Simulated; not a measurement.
## C on Na(100): change of the work function

How does C on the hollow site change the work function of Na(100) as the layer fills?

Calculated with an electronic-structure code; plane-wave DFT, LDA, built-in PAW, in the first sound run; inputs show where later runs differ.

Most raw output is cut from this account.

In doubt: Bader basins on short bonds can need a finer grid (steps 3, 4), which would bear on Bader charges.

## 1. The starting structure

The cell holds 5 atoms: 5 Na. Its edges and angles: a = 4.230 Å, b = 4.230 Å, c = 26.460 Å, α = 90.0°, β = 90.0°, γ = 90.0°. Vacuum lies along c.

## 2. The clean slab

The bare slab comes first, as the zero from which every change is counted. The two lowest layers are held at bulk places and the upper ones relax. The dipole correction removes the false field that a one-sided slab makes across the periodic vacuum, so each face gets a flat vacuum level of its own.

File input.yaml:

```yaml
crystal:
  lattice:
    - [4.23, 0.0, 0.0]
    - [0.0, 4.23, 0.0]
    - [0.0, 0.0, 26.46]
  atoms:
    - { symbol: Na, position: [0.0, 0.0, 0.3401360544] }
    - { symbol: Na, position: [0.5, 0.5, 0.4200680272] }
    - { symbol: Na, position: [0.0, 0.0, 0.5] }
    - { symbol: Na, position: [0.5, 0.5, 0.5799319728] }
    - { symbol: Na, position: [0.0, 0.0, 0.6598639456] }
kpoints:
  mp_grid: { grid: [7, 7, 1] }
hamiltonian:
  xc: lda
scf:
  occupations: { method: fermi_dirac, width: 0.1 }
  convergence: { dr2_threshold: 1.0e-08 }
efield:
  axis: 3
  dipole_correction: true
  ramp_position: 0.97
  ramp_width: 0.06
relax:
  f_tol: 0.02
  max_steps: 60
  constraints: [{ sites: [0, 1] }]
output:
  write_potential: true
  write_density: true
  volumetric_format: npy
```

On the command line:

```
$ dft run input.yaml --threads 4 --pin off --max-ram 12288MiB --backend cpu --events-out ev --progress --plain --runs-dir out
```

Run time: 12 s. Hardware: 4 threads of Arm Neoverse V2, shared host; peak memory 0.61 GiB; 44 s of CPU time.

Relaxation path:

| step | energy less that of the first step (eV) | largest force component (eV/Å) |
| --- | --- | --- |
| 1 | 0.0000 | 0.1116 |
| 2 | -0.0135 | 0.1015 |
| 3 | -0.0328 | 0.0684 |
| 4 | -0.0474 | 0.0387 |
| 5 | -0.0558 | 0.0132 |
| 6 | -0.0564 | 0.0075 |

Forces are held to the 8 operations that the run works with; a distortion that breaks them can't arise in this run.

The atoms that moved most (Å):

| atom | dx | dy | dz | length |
| --- | --- | --- | --- | --- |
| Na5 | 0.000 | 0.000 | -0.789 | 0.789 |
| Na4 | 0.000 | 0.000 | -0.547 | 0.547 |
| Na3 | 0.000 | 0.000 | -0.289 | 0.289 |

The relaxed structure:

```cif
data_structure
_symmetry_space_group_name_H-M 'P 1'
_symmetry_Int_Tables_number 1
_cell_length_a 4.2300
_cell_length_b 4.2300
_cell_length_c 26.4600
_cell_angle_alpha 90.000
_cell_angle_beta 90.000
_cell_angle_gamma 90.000
_cell_volume 473.45
loop_
_atom_site_label
_atom_site_type_symbol
_atom_site_fract_x
_atom_site_fract_y
_atom_site_fract_z
_atom_site_occupancy
Na1 Na 0.00000 0.00000 0.34014 1
Na2 Na 0.50000 0.50000 0.42007 1
Na3 Na 0.00000 0.00000 0.48908 1
Na4 Na 0.50000 0.50000 0.55927 1
Na5 Na 0.00000 0.00000 0.63006 1
```

Numbers from this step:

```
energy at zero smearing   : -7332.4449 eV
work function, upper face : 2.754 eV
dipole along the normal   : -0.001535 e·Å
```

Running mean over 2.115 Å of the planar mean; the ramp of the sawtooth is left out. Electron's electrostatic potential energy less the Fermi level against z:

| z (Å) | electron's electrostatic potential energy less the Fermi level (eV) |
| --- | --- |
| 4 | 2.74 |
| 5 | 2.73 |
| 6 | 2.66 |
| 7 | 2.33 |
| 8 | 0.557 |
| 9 | -0.757 |
| 10 | -0.749 |
| 11 | -0.819 |
| 12 | -1.50 |
| 13 | -0.973 |
| 14 | -1.38 |
| 15 | -0.983 |
| 16 | -1.34 |
| 17 | -0.668 |
| 18 | 1.46 |
| 19 | 2.52 |
| 20 | 2.71 |
| 21 | 2.75 |
| 22 | 2.75 |
| 23 | 2.75 |

The relaxation took 6 steps and lowered the energy by 0.056 eV; the largest force on the free atoms ends at 0.0075 eV/Å.

The work function of the upper face is 2.75 eV.

## 3. Adsorbate added, k-mesh 3×3×1, coverage 0.111 ML

System of this step: Na45C (C/Na(100)). The cell holds 46 atoms: 45 Na and 1 C. Its edges and angles: a = 12.690 Å, b = 12.690 Å, c = 26.171 Å, α = 90.0°, β = 90.0°, γ = 90.0°. Vacuum lies along c.

The clean slab as it ended is repeated in the plane and the adsorbate is set on one face; the cell's size fixes the coverage, and the k-mesh shrinks with it to keep the sampling density about even. Adsorbate and upper layers relax, since the dipole depends on the height.

File input.yaml:

```yaml
crystal:
  lattice:
    - [12.69, 0.0, 0.0]
    - [0.0, 12.69, 0.0]
    - [0.0, 0.0, 26.1714551545]
  atoms:
    - { symbol: Na, position: [0.0, 0.0, 0.3438861136] }
    - { symbol: Na, position: [0.1666666667, 0.1666666667, 0.4246993503] }
    - { symbol: Na, position: [0.0, 0.0, 0.4944744148] }
    - { symbol: Na, position: [0.1666666667, 0.1666666667, 0.5654341082] }
    - { symbol: Na, position: [0.0, 0.0, 0.6370091023] }
    - { symbol: Na, position: [0.0, 0.3333333333, 0.3438861136] }
    - { symbol: Na, position: [0.1666666667, 0.5, 0.4246993503] }
    - { symbol: Na, position: [0.0, 0.3333333333, 0.4944744148] }
[... 34 atom lines left out ...]
    - { symbol: Na, position: [0.6666666667, 0.6666666667, 0.4944744148] }
    - { symbol: Na, position: [0.8333333333, 0.8333333333, 0.5654341082] }
    - { symbol: Na, position: [0.6666666667, 0.6666666667, 0.6370091023] }
    - { symbol: C, position: [0.1666666667, 0.1666666667, 0.6561138864] }
kpoints:
  mp_grid: { grid: [3, 3, 1] }
hamiltonian:
  xc: lda
scf:
  occupations: { method: fermi_dirac, width: 0.1 }
  convergence: { dr2_threshold: 1.0e-08 }
efield:
  axis: 3
  dipole_correction: true
  ramp_position: 0.97
  ramp_width: 0.06
relax:
  f_tol: 0.02
  max_steps: 60
  constraints:
    - { sites: [0, 1, 5, 6, 10, 11, 15, 16, 20, 21, 25, 26, 30, 31, 35, 36, 40, 41] }
output:
  bader: true
  write_potential: true
  write_density: true
  volumetric_format: npy
```

The job ended after 14 min (4 threads; peak memory 9.1 GiB).

The steps of the relaxation:

| step | energy less that of the first step (eV) | largest force component (eV/Å) |
| --- | --- | --- |
| 1 | 0.0000 | 0.5384 |
| 2 | -0.5279 | 0.4019 |
| 3 | -0.9615 | 0.3147 |
| 4 | -1.2218 | 0.2516 |
| 5 | -1.2795 | 0.0901 |
| 6 | -1.2877 | 0.0238 |
| 7 | -1.2887 | 0.0126 |
| 8 | -1.2896 | 0.0015 |

Forces are held to the 8 operations that the run works with; a distortion that breaks them can't arise in this run.

The atoms that moved most (Å):

| atom | dx | dy | dz | length |
| --- | --- | --- | --- | --- |
| Na25 | -0.436 | -0.436 | 0.389 | 0.729 |
| Na10 | 0.436 | -0.436 | 0.389 | 0.729 |
| Na20 | -0.436 | 0.436 | 0.389 | 0.729 |
| Na5 | 0.436 | 0.436 | 0.389 | 0.729 |
| C46 | 0.000 | 0.000 | -0.305 | 0.305 |
| Na4 | 0.000 | 0.000 | -0.252 | 0.252 |
| Na44 | 0.112 | 0.112 | 0.173 | 0.234 |
| Na29 | -0.112 | 0.112 | 0.173 | 0.234 |

Numbers from this step:

* energy at zero smearing: -66230.7547 eV
* work function, upper face: 2.860 eV
* work function, lower face: 2.753 eV
* dipole along the normal: -0.09557 e·Å
* step between the vacuum levels: 0.1074 eV

Running mean over 2.115 Å of the planar mean; the ramp of the sawtooth is left out. The electron's electrostatic potential energy less the Fermi level by z:

| z (Å) | electron's electrostatic potential energy less the Fermi level (eV) |
| --- | --- |
| 3.5 | 2.75 |
| 4.0 | 2.75 |
| 4.5 | 2.75 |
| 5.0 | 2.74 |
| 5.5 | 2.72 |
| 6.0 | 2.67 |
| 6.5 | 2.57 |
| 7.0 | 2.34 |
| 7.5 | 1.79 |
| 8.0 | 0.550 |
| 8.5 | -0.478 |
| 9.0 | -0.776 |
| 9.5 | -0.808 |
| 10.0 | -0.773 |
| 10.5 | -0.766 |
| 11.0 | -0.838 |
| 11.5 | -1.10 |
| 12.0 | -1.47 |
| 12.5 | -1.18 |
| 13.0 | -0.975 |
| 13.5 | -1.12 |
| 14.0 | -1.24 |
| 14.5 | -0.960 |
| 15.0 | -0.842 |
| 15.5 | -1.00 |
| 16.0 | -1.15 |
| 16.5 | -1.00 |
| 17.0 | -0.818 |
| 17.5 | -0.268 |
| 18.0 | 0.995 |
| 18.5 | 2.10 |
| 19.0 | 2.55 |
| 19.5 | 2.73 |
| 20.0 | 2.81 |
| 20.5 | 2.84 |
| 21.0 | 2.85 |
| 21.5 | 2.86 |
| 22.0 | 2.86 |
| 22.5 | 2.86 |
| 23.0 | 2.86 |

The relaxation took 8 steps and lowered the energy by 1.3 eV; the largest force on the free atoms ends at 0.0015 eV/Å.

The covered face has 2.86 eV, +0.11 eV against the clean one; the bare back face has moved by +0.01 eV, a measure of how thin the slab is. The added atoms end 0.2 Å under the highest substrate atom on average, so this is no overlayer any more.

## 4. Adsorbate added, k-mesh 4×4×1, coverage 0.25 ML

System of this step: Na20C (C/Na(100)). The cell holds 21 atoms: 20 Na and 1 C. Its edges and angles: a = 8.460 Å, b = 8.460 Å, c = 26.171 Å, α = 90.0°, β = 90.0°, γ = 90.0°. Vacuum lies along c.

Another coverage, to see how the dipoles act on each other as their distance changes.

File input.yaml:

```yaml
crystal:
  lattice:
    - [8.46, 0.0, 0.0]
    - [0.0, 8.46, 0.0]
    - [0.0, 0.0, 26.1714551545]
  atoms:
    - { symbol: Na, position: [0.0, 0.0, 0.3438861136] }
    - { symbol: Na, position: [0.25, 0.25, 0.4246993503] }
    - { symbol: Na, position: [0.0, 0.0, 0.4944744148] }
    - { symbol: Na, position: [0.25, 0.25, 0.5654341082] }
    - { symbol: Na, position: [0.0, 0.0, 0.6370091023] }
    - { symbol: Na, position: [0.0, 0.5, 0.3438861136] }
    - { symbol: Na, position: [0.25, 0.75, 0.4246993503] }
    - { symbol: Na, position: [0.0, 0.5, 0.4944744148] }
    - { symbol: Na, position: [0.25, 0.75, 0.5654341082] }
    - { symbol: Na, position: [0.0, 0.5, 0.6370091023] }
    - { symbol: Na, position: [0.5, 0.0, 0.3438861136] }
    - { symbol: Na, position: [0.75, 0.25, 0.4246993503] }
    - { symbol: Na, position: [0.5, 0.0, 0.4944744148] }
    - { symbol: Na, position: [0.75, 0.25, 0.5654341082] }
    - { symbol: Na, position: [0.5, 0.0, 0.6370091023] }
    - { symbol: Na, position: [0.5, 0.5, 0.3438861136] }
    - { symbol: Na, position: [0.75, 0.75, 0.4246993503] }
    - { symbol: Na, position: [0.5, 0.5, 0.4944744148] }
    - { symbol: Na, position: [0.75, 0.75, 0.5654341082] }
    - { symbol: Na, position: [0.5, 0.5, 0.6370091023] }
    - { symbol: C, position: [0.25, 0.25, 0.6561138864] }
kpoints:
  mp_grid: { grid: [4, 4, 1] }
hamiltonian:
  xc: lda
scf:
  occupations: { method: fermi_dirac, width: 0.1 }
  convergence: { dr2_threshold: 1.0e-08 }
efield:
  axis: 3
  dipole_correction: true
  ramp_position: 0.97
  ramp_width: 0.06
relax:
  f_tol: 0.02
  max_steps: 60
  constraints: [{ sites: [0, 1, 5, 6, 10, 11, 15, 16] }]
output:
  bader: true
  dos: { projected: true, e_range: [-8, 4] }
  write_potential: true
  write_density: true
  volumetric_format: npy
  elf: true
```

Wall time 3.3 min (4 threads); peak memory 4.1 GiB.

The steps of the relaxation:

| step | energy less that of the first step (eV) | largest force component (eV/Å) |
| --- | --- | --- |
| 1 | 0.0000 | 0.5995 |
| 2 | -0.5582 | 0.4111 |
| 3 | -1.0131 | 0.3281 |
| 4 | -1.2925 | 0.2681 |
| 5 | -1.3594 | 0.1096 |
| 6 | -1.3748 | 0.0259 |
| 7 | -1.3762 | 0.0083 |

The run keeps the 8 symmetry operations that it works with, so distortions that break them were not tested.

The atoms that moved most (Å):

| atom | dx | dy | dz | length |
| --- | --- | --- | --- | --- |
| Na5 | 0.445 | 0.445 | 0.395 | 0.743 |
| Na10 | 0.445 | -0.445 | 0.395 | 0.743 |
| Na15 | -0.445 | 0.445 | 0.395 | 0.743 |
| Na20 | -0.445 | -0.445 | 0.395 | 0.743 |
| Na19 | 0.000 | 0.000 | 0.558 | 0.558 |
| C21 | 0.000 | 0.000 | -0.337 | 0.337 |
| Na4 | 0.000 | 0.000 | -0.274 | 0.274 |
| Na9 | 0.000 | 0.000 | 0.207 | 0.207 |

The relaxed structure:

```xyz
21
Lattice="8.4600 0.0000 0.0000 0.0000 8.4600 0.0000 0.0000 0.0000 26.1715" Properties=species:S:1:pos:R:3
Na    0.0000    0.0000    9.0000
Na    2.1150    2.1150   11.1150
Na   -0.1008   -0.1008   13.0423
Na    2.1150    2.1150   14.5241
Na    0.4448    0.4448   17.0660
Na    0.0000    4.2300    9.0000
Na    2.1150    6.3450   11.1150
Na   -0.1008    4.3308   13.0423
Na    2.1150    6.3450   15.0056
Na    0.4448    3.7852   17.0660
Na    4.2300    0.0000    9.0000
Na    6.3450    2.1150   11.1150
Na    4.3308   -0.1008   13.0423
Na    6.3450    2.1150   15.0056
Na    3.7852    0.4448   17.0660
Na    4.2300    4.2300    9.0000
Na    6.3450    6.3450   11.1150
Na    4.3308    4.3308   13.0423
Na    6.3450    6.3450   15.3566
Na    3.7852    3.7852   17.0660
C     2.1150    2.1150   16.8344
```

This step gave:

| Quantity | Value |
| --- | --- |
| energy at zero smearing | -29568.5449 eV |
| work function, upper face | 2.995 eV |
| work function, lower face | 2.789 eV |
| dipole along the normal | -0.08139 e·Å |
| step between the vacuum levels | 0.2058 eV |

The density of states has structure finer than the step of the table below, so its rows give means over 0.5 eV, whole bins alone (the curve runs from -8 to 1.98 eV). Peaks (eV: height): -0.45: 23.9, -0.33: 35.4, 0.21: 21.8, 0.81: 19.9, 1.11: 18.5, 1.62: 27.4, 1.80: 25.6.

Table of density of states by energy, zero at the Fermi level; means over each step:

| energy (eV) | density of states (states/eV a cell) |
| --- | --- |
| -3.5 | 0 |
| -3.0 | 1.63 |
| -2.5 | 3.27 |
| -2.0 | 5.52 |
| -1.5 | 6.72 |
| -1.0 | 9.52 |
| -0.5 | 13.8 |
| 0.0 | 10.6 |
| 0.5 | 11.4 |
| 1.0 | 12.2 |
| 1.5 | 14.3 |

Projected DOS per atom over height of the atomic layer and energy from the Fermi level. Layers: Na4 Na4 Na4 Na Na3 Na4C from below.

Ten even steps from '0' (0.00 states/eV) to '9' (0.92 states/eV), each cell a mean:
```
333334
321234
443225
555145
433036
735449
443537
333334
343152
122120
023010
000000
000000
000000
000000
000000
000000
000000
000000
000000
000000
000109
```
Columns: height of the atomic layer (Å) from 9 to 17.0 (not evenly spaced); rows upwards: energy from the Fermi level (eV) from -7.96 to 1.95.

ELF in the ca plane at fractional y = 0.250, with atoms of Na and C within 0.2 Å of it. It is the smooth field of the valence electrons, not physical close to the nuclei.

Ten even steps from '0' (0.00) to '9' (0.82), each cell a mean:
```
77787765445666665443444444444432100000000000
77777642112466665311124555444321100000000000
67776310000146763000002455543221000000000000
66765102541026741035410255543210000000000000
56663026665015630366640145432110000000000000
56652036447115620463560145432100000000000000
56663026665015630366640145432110000000000000
66765102441026741035410255543210000000000000
67776410000156763000002455543221000000000000
77777642112466665311134554444321100000000000
77777765445666665443444444444432100000000000
77777766555666655433444443444432110000000000
67777754334566653222345555555432210000000000
66777521001366531000256777765432210000000000
56665200110046410120158999976432110000000000
45553015764024203675149999986532110000000000
45552026456113116546249736997532110000000000
45552026456113116546249736997532110000000000
45553014663025203664149999986532110000000000
56665200210146410120158999976432110000000000
66777521001366531001256777765432210000000000
67777754334666653222345555555432210000000000
77777766555666655444444433444432110000000000
```
Columns run along c (16.0 Å, from fractional 0.31 to 0.92 of the cell), rows up along a (8.5 Å). Atoms in or near the plane, at fractional coordinates: Na at (0.42, 0.25), Na at (0.55, 0.25), Na at (0.42, 0.75), Na at (0.57, 0.75), C at (0.64, 0.25).

Valence density in the ca plane at fractional y = 0.250, with atoms of Na and C within 0.2 Å of it. It is the smooth field of the valence electrons, not physical close to the nuclei.

Ten steps, logarithmic in the rise over the least value, from '0' (0 e/Å³) to '9' (17 e/Å³), each cell a mean:
```
00000000000000000000000000000000000000000000
00000000000000000000000000000000000000000000
00000000000000000000000000000000000000000000
00000002431000000124310000000000000000000000
00000015884100000268730000000000000000000000
00000027996100000389840000000000000000000000
00000015884100000268730000000000000000000000
00000001331000000023210000000000000000000000
00000000000000000000000000000000000000000000
00000000000000000000000000000000000000000000
00000000000000000000000000000000000000000000
00000000000000000000000000000000000000000000
00000000000000000000000000000000000000000000
00000000000000000000000111100000000000000000
00000000110000000111011222110000000000000000
00000013662000002564112344210000000000000000
00000027995100014997213454310000000000000000
00000026995100014897213454310000000000000000
00000014662000002564112343210000000000000000
00000001110000000111011222110000000000000000
00000000000000000000000111100000000000000000
00000000000000000000000000000000000000000000
00000000000000000000000000000000000000000000
```
Columns run along c (16.0 Å, from fractional 0.31 to 0.92 of the cell), rows up along a (8.5 Å). Atoms in or near the plane, at fractional coordinates: Na at (0.42, 0.25), Na at (0.55, 0.25), Na at (0.42, 0.75), Na at (0.57, 0.75), C at (0.64, 0.25).

Electrostatic potential energy in the ca plane at fractional y = 0.250, with atoms of Na and C within 0.2 Å of it. With pseudopotentials it is smooth inside the atoms' cores, unlike the true potential.

Values in eV, 12 rows by 16 columns, each cell a mean:
```
  1   1   1   1   1   2   1   1   1   1   1   2   2   2   2   2
  2   1  -2  -5   0   1  -3  -5   0   1   2   2   2   2   2   2
  2   1 -16 -30  -2   0 -19 -27  -1   2   2   2   2   2   2   2
  2   1 -12 -24  -1   1 -15 -22  -1   2   2   2   2   2   2   2
  2   1  -1  -2   1   1  -1  -2   1   1   2   2   2   2   2   2
  1   1   1   1   2   2   1   1   1   1   1   2   2   2   2   2
  1   1   1   1   1   1   1   2   2   2   2   2   2   2   2   2
  2   1  -2  -6   0   0  -6   0   0   0   3   3   2   2   2   2
  2   1 -16 -30  -2  -3 -33  -9 -22 -18   3   3   2   2   2   2
  2   1 -12 -24  -2  -3 -26  -6 -16 -13   3   3   2   2   2   2
  2   1  -1  -2   1   0  -2   1   2   2   3   3   2   2   2   2
  1   1   1   1   2   1   1   2   2   1   2   2   2   2   2   2
```
Columns run along c (16.0 Å, from fractional 0.31 to 0.92 of the cell; values clipped at the 3rd and 97th percentile), rows up along a (8.5 Å). Atoms in or near the plane, at fractional coordinates: Na at (0.42, 0.25), Na at (0.55, 0.25), Na at (0.42, 0.75), Na at (0.57, 0.75), C at (0.64, 0.25).

The relaxation took 7 steps and lowered the energy by 1.4 eV; the largest force on the free atoms ends at 0.0083 eV/Å.

By hand: a sheet of dipoles makes a step −p/(ε₀A) in the electron's potential. With e/ε₀ = 180.95 V·Å, p = -0.08139 e·Å and A = 71.57 Å², that is −180.95 × (-0.08139) / 71.57 = +0.206 eV, and the two vacuum levels of the run differ by +0.206 eV.

The covered face has 2.99 eV, +0.24 eV against the clean one; the bare back face has moved by +0.05 eV, a measure of how thin the slab is. The added atoms end 0.2 Å under the highest substrate atom on average, so this is no overlayer any more.

[end of part 1 of 2]

[Logs are printed without paths, hosts, clocks, repeated set-up lines and the standing remarks that a program may print on its own settings, such as how far it seeks lower states.]

[Hosts, paths, dates, database ids (printed as entryN), source tags and the programs' standing remarks are cut or masked in the printed files.]

[Maps of the electrostatic potential energy from the program leave out the sawtooth potential of an applied field or a dipole correction, so their vacuum need not be flat; planar profiles and work functions include it.]

[The density of states shown here was stored with 400 of the rows of the run's finer table, so its peaks can read low, often by over a quarter, or be missed, and its means over a window can be off by a tenth or more.]
